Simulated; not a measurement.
## Quasiparticle gap of As (honeycomb bilayer)

Wanted: the gap of As (honeycomb bilayer) with a many-body correction, and the time that it takes.

Program: an electronic-structure code. Level of theory: PBE, then G0W0 on it, plane waves, PAW. Results are calculated unless marked as measured.

Report form: the programs' logs are mostly left out.

In doubt: masses and optical values from hybrid runs of this build are listed as unsure (in some of the runs), which bears on the screening that GW takes from such a start.

### 1. Starting point

The cell holds 4 atoms: 4 As. Cell: a = 3.610 Å, b = 3.610 Å, c = 39.400 Å, α = 90.0°, β = 90.0°, γ = 120.0°. Regions: layer 1 (As-hc), 2 atoms (2 As); layer 2 (As-hc), 2 atoms (2 As). Vacuum lies along c.

The start is a generated structure, not a measured one. At the settings of the band run the largest force is still 0.10 eV/Å. The Coulomb interaction is cut off across the vacuum.

### 2. Relaxation

The structure is relaxed first.

This step: DFT, PBE-D3(BJ), plane waves, PAW; PAW set soft_1.

The input, input.yaml:

```yaml
crystal:
  lattice:
    - [3.61, 0.0, 0.0]
    - [-1.805, 3.1263517077, 0.0]
    - [0.0, 0.0, 39.4]
  atoms:
    - { symbol: As, position: [0.3333333333, 0.6666666667, 0.4581218274] }
    - { symbol: As, position: [0.6666666667, 0.3333333333, 0.4225888325] }
    - { symbol: As, position: [0.0, 0.0, 0.5774111675] }
    - { symbol: As, position: [0.6666666667, 0.3333333333, 0.5418781726] }
  periodic: [true, true, false]
kpoints:
  mp_grid: { grid: [6, 6, 1] }
hamiltonian:
  xc: pbe
  dispersion: d3bj
  pseudopotentials: { kind: paw, paw: { folder: soft_1 } }
scf:
  occupations: { method: fermi_dirac, width: 0.02 }
relax:
  f_tol: 0.01
  max_steps: 100
  cell: {}
output:
  write_density: true
  write_potential: true
  elf: true
  volumetric_format: npy
```

Launch:

```bash
$ dft run input.yaml --threads 4 --pin off --max-ram 17510MiB --backend cpu --events-out ev --progress --plain --runs-dir out
```

It took 21 s on 4 threads of Arm Neoverse V1, shared host; peak memory 0.72 GiB.

Step by step:

```
step  energy less that of the first step (eV)  largest force component (eV/Å)  volume (Å³)
   1                                   0.0000                          0.2348       444.67
   2                                  -0.0412                          0.0911       440.78
   3                                  -0.0443                          0.1540       441.41
   4                                  -0.0440                          0.1540       451.77
   5                                  -0.0512                          0.0204       445.72
   6                                  -0.0521                          0.0022       444.50
   7                                  -0.0522                          0.0018       445.66
  8*                                  -0.0523                          0.0018       445.66
```

Relaxation steps marked * repeat the geometry before them on a plane-wave basis chosen anew for their cell, so energy and pressure can jump there.

The run keeps the 6 symmetry operations that it works with, so distortions that break them were not tested.

```csv
cell as run,before,after,change
a (Å),3.610,3.614,+0.1 %
b (Å),3.610,3.614,+0.1 %
```

The atoms that moved most (Å, along periodic axes as changes of fractional coordinates times the final cell, across vacuum about the mean position):

```csv
atom,dx,dy,dz,length
As3,0.000,0.000,-0.329,0.329
As2,0.000,0.000,0.327,0.327
As1,0.000,0.000,0.308,0.308
As4,0.000,0.000,-0.306,0.306
```

Final coordinates:

```cif
data_structure
_symmetry_space_group_name_H-M 'P 1'
_symmetry_Int_Tables_number 1
_cell_length_a 3.6140
_cell_length_b 3.6140
_cell_length_c 39.4000
_cell_angle_alpha 90.000
_cell_angle_beta 90.000
_cell_angle_gamma 120.000
_cell_volume 445.66
loop_
_atom_site_label
_atom_site_type_symbol
_atom_site_fract_x
_atom_site_fract_y
_atom_site_fract_z
_atom_site_occupancy
As1 As 0.33333 0.66667 0.46594 1
As2 As 0.66667 0.33333 0.43088 1
As3 As 0.00000 0.00000 0.56906 1
As4 As 0.66667 0.33333 0.53412 1
```

The program's warnings for this run: xc potential rough in thin density.

### 3. The PBE band structure

Levels along a band path and on the mesh show where this functional puts the band edges.

This step: DFT, PBE, plane waves, PAW; PAW set soft_1.

The cell differs from the one that the last finished run ended in (c 39.400 → 34.100 Å).

The input, input.yaml:

```yaml
crystal:
  lattice:
    - [3.614021696, 0.0, 0.0]
    - [-1.807010848, 3.1298345985, 0.0]
    - [0.0, 0.0, 34.1]
  atoms:
    - { symbol: As, position: [0.3333333333, 0.6666666667, 0.4606872782] }
    - { symbol: As, position: [0.6666666667, 0.3333333333, 0.4201710997] }
    - { symbol: As, position: [0.0, 0.0, 0.5798289003] }
    - { symbol: As, position: [0.6666666667, 0.3333333333, 0.5394617589] }
  periodic: [true, true, false]
kpoints:
  mp_grid: { grid: [6, 6, 1] }
  band_path:
    path:
      - [0, 0, 0]
      - [0.5, 0, 0]
      - [0.3333333333333, 0.3333333333333, 0]
      - [0, 0, 0]
    npoints: 10
hamiltonian:
  xc: pbe
  pseudopotentials: { kind: paw, paw: { folder: soft_1 } }
scf:
  occupations: { method: fermi_dirac, width: 0.02 }
  n_extra_bands: 5
output:
  eigenvalues: true
  forces: true
  stress: true
  write_density: true
  write_potential: true
  elf: true
  volumetric_format: npy
```

It took 7.6 s on 4 threads; peak memory 0.78 GiB; 29 s of CPU time.

This step gave:

| Quantity | Value |
| --- | --- |
| filled bands | 30 |
| gap | 0.3905 eV |
| valence top at | k = (0.067, 0.067, 0.000) |
| conduction bottom at | k = (0.350, 0.000, 0.000) |
| least direct gap | 1.194 eV |
| cell height | 34.1 Å |
| thickness between outer atoms | 5.444 Å |
| ionisation potential (top face) | 4.587 eV |
| electron affinity (top face) | 4.197 eV |

Over mesh and path the gap is 0.391 eV, from k = (0.067, 0.067, 0.000) to k = (0.350, 0.000, 0.000). The least direct gap found is 1.194 eV, at k = Γ.

Electronic bands along the path, in eV, zero at the top of the highest nominally filled band:

```
  point  band 27  band 28  band 29  band 30  band 31  band 32  band 33  band 34
      Γ    -1.06    -0.85    -0.85    -0.28     0.91     2.03     2.40     2.40
halfway    -2.24    -1.94    -1.68    -0.87     0.72     1.55     3.10     3.30
      M    -2.97    -2.65    -2.64    -2.11     0.79     1.05     2.46     2.96
halfway    -3.81    -3.26    -2.49    -2.11     1.42     1.76     2.45     3.08
      K    -3.62    -3.06    -2.84    -2.26     0.91     1.29     3.08     3.99
halfway    -3.30    -3.08    -1.56    -0.87     1.73     2.13     2.65     2.96
      Γ    -1.06    -0.85    -0.85    -0.28     0.91     2.03     2.40     2.40
```

ELF in the ca plane at fractional y = 0.333, with atoms of As within 0.2 Å of it. It is the smooth field of the valence electrons, not physical close to the nuclei.

Ten even steps from '0' (0.00) to '9' (0.89), each cell a mean:
```
00000000013688776665421267766654331000000000
00000000136899744554201587445542100000000000
00000000247999511353102796113531000000000000
00000000147999622453102796224541000000000000
00000000125799865664211488656653210000000000
00000000002456666665532146666665543100000000
00000000000011234556663112345566775310000000
00000000000000113456664100134566776420000000
00000000000124455666652123456666664210000000
```
Columns run along c (16.0 Å, from fractional 0.26 to 0.73 of the cell), rows up along a (3.6 Å). Atoms in or near the plane, at fractional coordinates: As at (0.42, 0.67), As at (0.54, 0.67).

Electrostatic potential energy in the ca plane at fractional y = 0.333, with atoms of As within 0.2 Å of it. With pseudopotentials it is smooth inside the atoms' cores, unlike the true potential.

Ten even steps from '0' (-20 eV) to '9' (0 eV), each cell a mean:
```
99999999999997311367889874113678899999999999
99999999999983044037899840440378999999999999
99999999999971499317899714993078999999999999
99999999999981388117899822882178999999999999
99999999999985000057889860000478999999999999
99999999999998644566788986445677899999999999
99999999999999887754578998887645789999999999
99999999999999988753478999887534789999999999
99999999999998877765678988777656789999999999
```
Columns run along c (16.0 Å, from fractional 0.26 to 0.73 of the cell; values clipped at the 3rd and 97th percentile), rows up along a (3.6 Å). Atoms in or near the plane, at fractional coordinates: As at (0.42, 0.67), As at (0.54, 0.67).

### 4. G0W0 on the 6×6×1 mesh

G0W0 replaces the xc potential by a self-energy built once from the orbitals of the start. Levels are corrected in the window of bands that the input names, at points of the mesh.

This step: G0W0 on PBE, plane waves, PAW; PAW set soft_1.

input.yaml, the sections that differ from step 3:

```yaml
kpoints:
  mp_grid: { grid: [6, 6, 1] }
scf:
  occupations: { method: fixed }
  convergence: { dr2_threshold: 1.0e-10 }
gw:
  n_empty_bands: 568
  ecut_chi: 75.0
  qp_bands: [v2, c2]
  qp_kpoints: band_edges
  screening: { model: contour_deformation }
# crystal, hamiltonian: as in step 3
# output: removed
```

The job ended after 11 min (4 threads; peak memory 7 GiB; 44 min of CPU time).

Numbers from this step:

```
bands summed                                    : 598
plane waves in the screening matrix             : 607
q-points in the mesh                            : 36
G0W0 gap over the corrected points              : 1.199 eV
k of the valence top                            : 0, 0.1667, 0
k of the conduction bottom                      : 0, 0.3333, 0
starting gap on the mesh                        : 0.6188 eV
Z at the valence top                            : 0.7314
Z at the conduction bottom                      : 0.7452
least direct G0W0 gap over the corrected points : 1.955 eV
```

Over 5 of 7 irreducible mesh points the G0W0 gap is 1.199 eV, from k = (0.000, 0.167, 0.000) to k = (0.000, 0.333, 0.000). The PBE gap of this run on the mesh is 0.619 eV. The two states that bound the G0W0 gap lie that far apart at the start, so the correction of the gap is 1.199 − 0.619 = +0.580 eV. The program's warnings for this run: eigensolver not converged.

Labels follow the order of the start: v1 is the top filled band, c1 the lowest empty one; levels that stay degenerate share a row, the window can cut a multiplet, doubted levels are not marked in this list, bands outside the window were not corrected, and the list may be a part of the corrected levels. The levels before and after the correction (eV, zero at the valence-band top of each column):

```csv
,conduction bottom,valence top
Kohn-Sham,0.62,0.00
G0W0,1.20,0.00
```

```
                    level  occupation  energy (eV)
Kohn-Sham  (0 0.167 0) v2           2       -1.244
Kohn-Sham  (0 0.167 0) v1           2        0.000
Kohn-Sham  (0 0.167 0) c1           0        1.553
Kohn-Sham  (0 0.167 0) c2           0        1.887
Kohn-Sham  (0 0.333 0) v2           2       -1.736
Kohn-Sham  (0 0.333 0) v1           2       -1.207
Kohn-Sham  (0 0.333 0) c1           0        0.619
Kohn-Sham  (0 0.333 0) c2           0        1.712
     G0W0  (0 0.167 0) v2           2       -1.302
     G0W0  (0 0.167 0) v1           2        0.000
     G0W0  (0 0.167 0) c1           0        2.236
     G0W0  (0 0.167 0) c2           0        2.537
     G0W0  (0 0.333 0) v2           2       -1.829
     G0W0  (0 0.333 0) v1           2       -1.280
     G0W0  (0 0.333 0) c1           0        1.199
     G0W0  (0 0.333 0) c2           0        2.314
```

The parts of the quasiparticle energy for the two states that bound the G0W0 gap, in eV on the run's own scale (QP = start + Σx + Σc − Vxc, with Σc at the quasiparticle energy):

| edge | k | band | start | Σx | Σc | Vxc | Z | QP |
| --- | --- | --- | --- | --- | --- | --- | --- | --- |
| valence top | (0.000, 0.167, 0.000) | 30 | −4.734 | −14.835 | 0.640 | −13.863 | 0.731 | −5.066 |
| conduction bottom | (0.000, 0.333, 0.000) | 31 | −4.115 | −8.779 | −3.142 | −12.169 | 0.745 | −3.867 |

### 5. Spin-orbit coupling

This run has two-component orbitals with spin-orbit coupling.

This step: DFT, PBE with spin-orbit coupling, plane waves, PAW; PAW set soft_1.

The input, input.yaml:

```yaml
crystal:
  lattice:
    - [3.614021696, 0.0, 0.0]
    - [-1.807010848, 3.1298345985, 0.0]
    - [0.0, 0.0, 34.1]
  atoms:
    - { symbol: As, position: [0.3333333333, 0.6666666667, 0.4606872782] }
    - { symbol: As, position: [0.6666666667, 0.3333333333, 0.4201710997] }
    - { symbol: As, position: [0.0, 0.0, 0.5798289003] }
    - { symbol: As, position: [0.6666666667, 0.3333333333, 0.5394617589] }
  periodic: [true, true, false]
kpoints:
  mp_grid: { grid: [6, 6, 1] }
  band_path:
    path:
      - [0.0, 0.0, 0.0]
      - [0.5, 0.0, 0.0]
      - [0.3333333333, 0.3333333333, 0.0]
      - [0.0666666667, 0.0666666667, 0.0]
      - [0.35, 0.0, 0.0]
    npoints: 1
hamiltonian:
  xc: pbe
  pseudopotentials: { kind: paw_fr, paw: { folder: soft_1 } }
scf:
  occupations: { method: fermi_dirac, width: 0.02 }
  n_extra_bands: 10
magnetization:
  noncollinear: true
  spin_orbit: true
output:
  eigenvalues: true
  forces: true
  stress: true
```

Elapsed: 30 s, on 4 threads; peak memory 2.1 GiB.

This step gave:

| Item | Value |
| --- | --- |
| gap | 0.3670 eV |
| valence top at | k = (0.067, 0.067, 0.000) |
| conduction bottom at | k = (0.350, 0.000, 0.000) |
| least direct gap | 1.161 eV |
| cell height | 34.1 Å |
| thickness between outer atoms | 5.444 Å |
| ionisation potential (top face) | 4.563 eV |
| electron affinity (top face) | 4.196 eV |

Over mesh and listed points the gap is 0.367 eV, from k = (0.067, 0.067, 0.000) to k = (0.350, 0.000, 0.000). The least direct gap found is 1.161 eV, at k = Γ. PBE+SOC against PBE: 0.367 − 0.391 = −0.024 eV, with the same mesh, set of files (read in its fully relativistic form for the spin-orbit run) and cutoff, and both edges at the same k points. The spin-orbit run sees mesh and listed points alone, so its gap is an upper bound: the coupling can move an edge off these points, the more so as this crystal has no centre of inversion, and the change over the zone, its sign included where it is small, is not known.

### 6. Side by side

Each gap is the least one over the points named; times are wall times on shared hosts, not benchmarks. A G0W0 time includes the run's own self-consistent start. Runs with listed points see these and the mesh alone, so an edge that moves elsewhere is missed. Rows marked * are further runs, not shown as steps, whose inputs differ from the G0W0 step on the same start in the columns given; solver thresholds can differ too.

```csv
level,mesh,"files, cutoff","bands summed, screening",points,gap (eV),valence top,conduction bottom,least direct gap (eV),time
PBE,6×6×1,"soft_1 PAW, 420 eV",-,mesh and path,0.391,"(0.067, 0.067, 0.000)","(0.350, 0.000, 0.000)",1.194,7.6 s
PBE+SOC,6×6×1,"soft_1 PAW, 420 eV",-,mesh and listed points,0.367,"(0.067, 0.067, 0.000)","(0.350, 0.000, 0.000)",1.161,30 s
G0W0@PBE*,6×6×1,"soft_1 PAW, 420 eV","259, 41 eV",5 of 7 irreducible mesh points,1.078,"(0.000, 0.167, 0.000)","(0.000, 0.333, 0.000)",1.928,1.8 min
G0W0@PBE,6×6×1,"soft_1 PAW, 420 eV","598, 75 eV",5 of 7 irreducible mesh points,1.199,"(0.000, 0.167, 0.000)","(0.000, 0.333, 0.000)",1.955,11 min
```

### 7. What came out

- PBE gap over mesh and path: 0.391 eV, from k = (0.067, 0.067, 0.000) to k = (0.350, 0.000, 0.000)
- G0W0@PBE gap over 5 of 7 irreducible mesh points: 1.199 eV, from k = (0.000, 0.167, 0.000) to k = (0.000, 0.333, 0.000)
- PBE+SOC gap over mesh and listed points: 0.367 eV
- GW settings: 6×6×1 mesh, 568 empty bands, screening to 75 eV, PAW set soft_1 files
- known limits: finite bands, screening cutoff and k mesh; no spin-orbit coupling in G0W0

In words: Over 5 of 7 irreducible mesh points the G0W0 gap is 1.199 eV, from k = (0.000, 0.167, 0.000) to k = (0.000, 0.333, 0.000). The PBE gap of this run on the mesh is 0.619 eV. The two states that bound the G0W0 gap lie that far apart at the start, so the correction of the gap is 1.199 − 0.619 = +0.580 eV. The valence state moves by −5.066 − (−4.734) = −0.332 eV and the conduction state by −3.867 − (−4.115) = +0.248 eV, on the run's own scale; with 259 bands the edge states move by −0.019 and +0.440 eV, so the split between the edges depends on the bands and cutoff. Over mesh and path, PBE puts the valence top at k = (0.067, 0.067, 0.000) and conduction bottom at k = (0.350, 0.000, 0.000), where no G0W0 correction was computed. The G0W0 gap over the whole zone is therefore not known from this run; at its settings it can only be equal to or under the 1.199 eV found, and no correction is carried over from another point. For the start itself the gap is 0.391 eV over mesh and path and 0.619 eV on the mesh of the G0W0 run. From 259 bands and 41 eV to 598 bands and 75 eV the gap moves by 1.199 − 1.078 = +0.121 eV; bands and screening cutoff rise together, so their parts are not told apart. Two runs can't test a law of convergence, so the limit is not known. G0W0 on other starts in this series, not shown as steps and not all at these settings: 1.385 eV on HSE06 (6×6×1, soft_1 PAW, 294 bands, 45 eV). PBE+SOC against PBE: 0.367 − 0.391 = −0.024 eV, with the same mesh, set of files (read in its fully relativistic form for the spin-orbit run) and cutoff, and both edges at the same k points. The spin-orbit run sees mesh and listed points alone, so its gap is an upper bound: the coupling can move an edge off these points, the more so as this crystal has no centre of inversion, and the change over the zone, its sign included where it is small, is not known. What spin-orbit coupling does to the G0W0 levels was not computed, so no sum with the G0W0 gap is formed. For the G0W0 step: the program's warnings for this run: eigensolver not converged. The G0W0 runs are scalar-relativistic. No pair of G0W0 runs that differ in the mesh alone is shown (6×6×1 is a supercell whose nearest images lie 22 Å apart), so the error from the mesh is not known here. G0W0 is shown with one set of atomic data (soft_1 PAW), so the error from the files is not known here.

[Paths, hosts, dates, memory and timing lines, banners, echoed tables and standing remarks are left out of the program output.]

[Logs are printed without paths, hosts, clocks, repeated set-up lines and the standing remarks that a program may print on its own settings, such as how far it seeks lower states.]

[Runs of the session that timed out or met a known fault of the program may be left out.]

[Cells called generated may have been cut or substituted from an entry of the Crystallography Open Database or the Materials Project.]

[Hosts, paths, dates, database ids (printed as entryN), source tags and the programs' standing remarks are cut or masked in the printed files.]
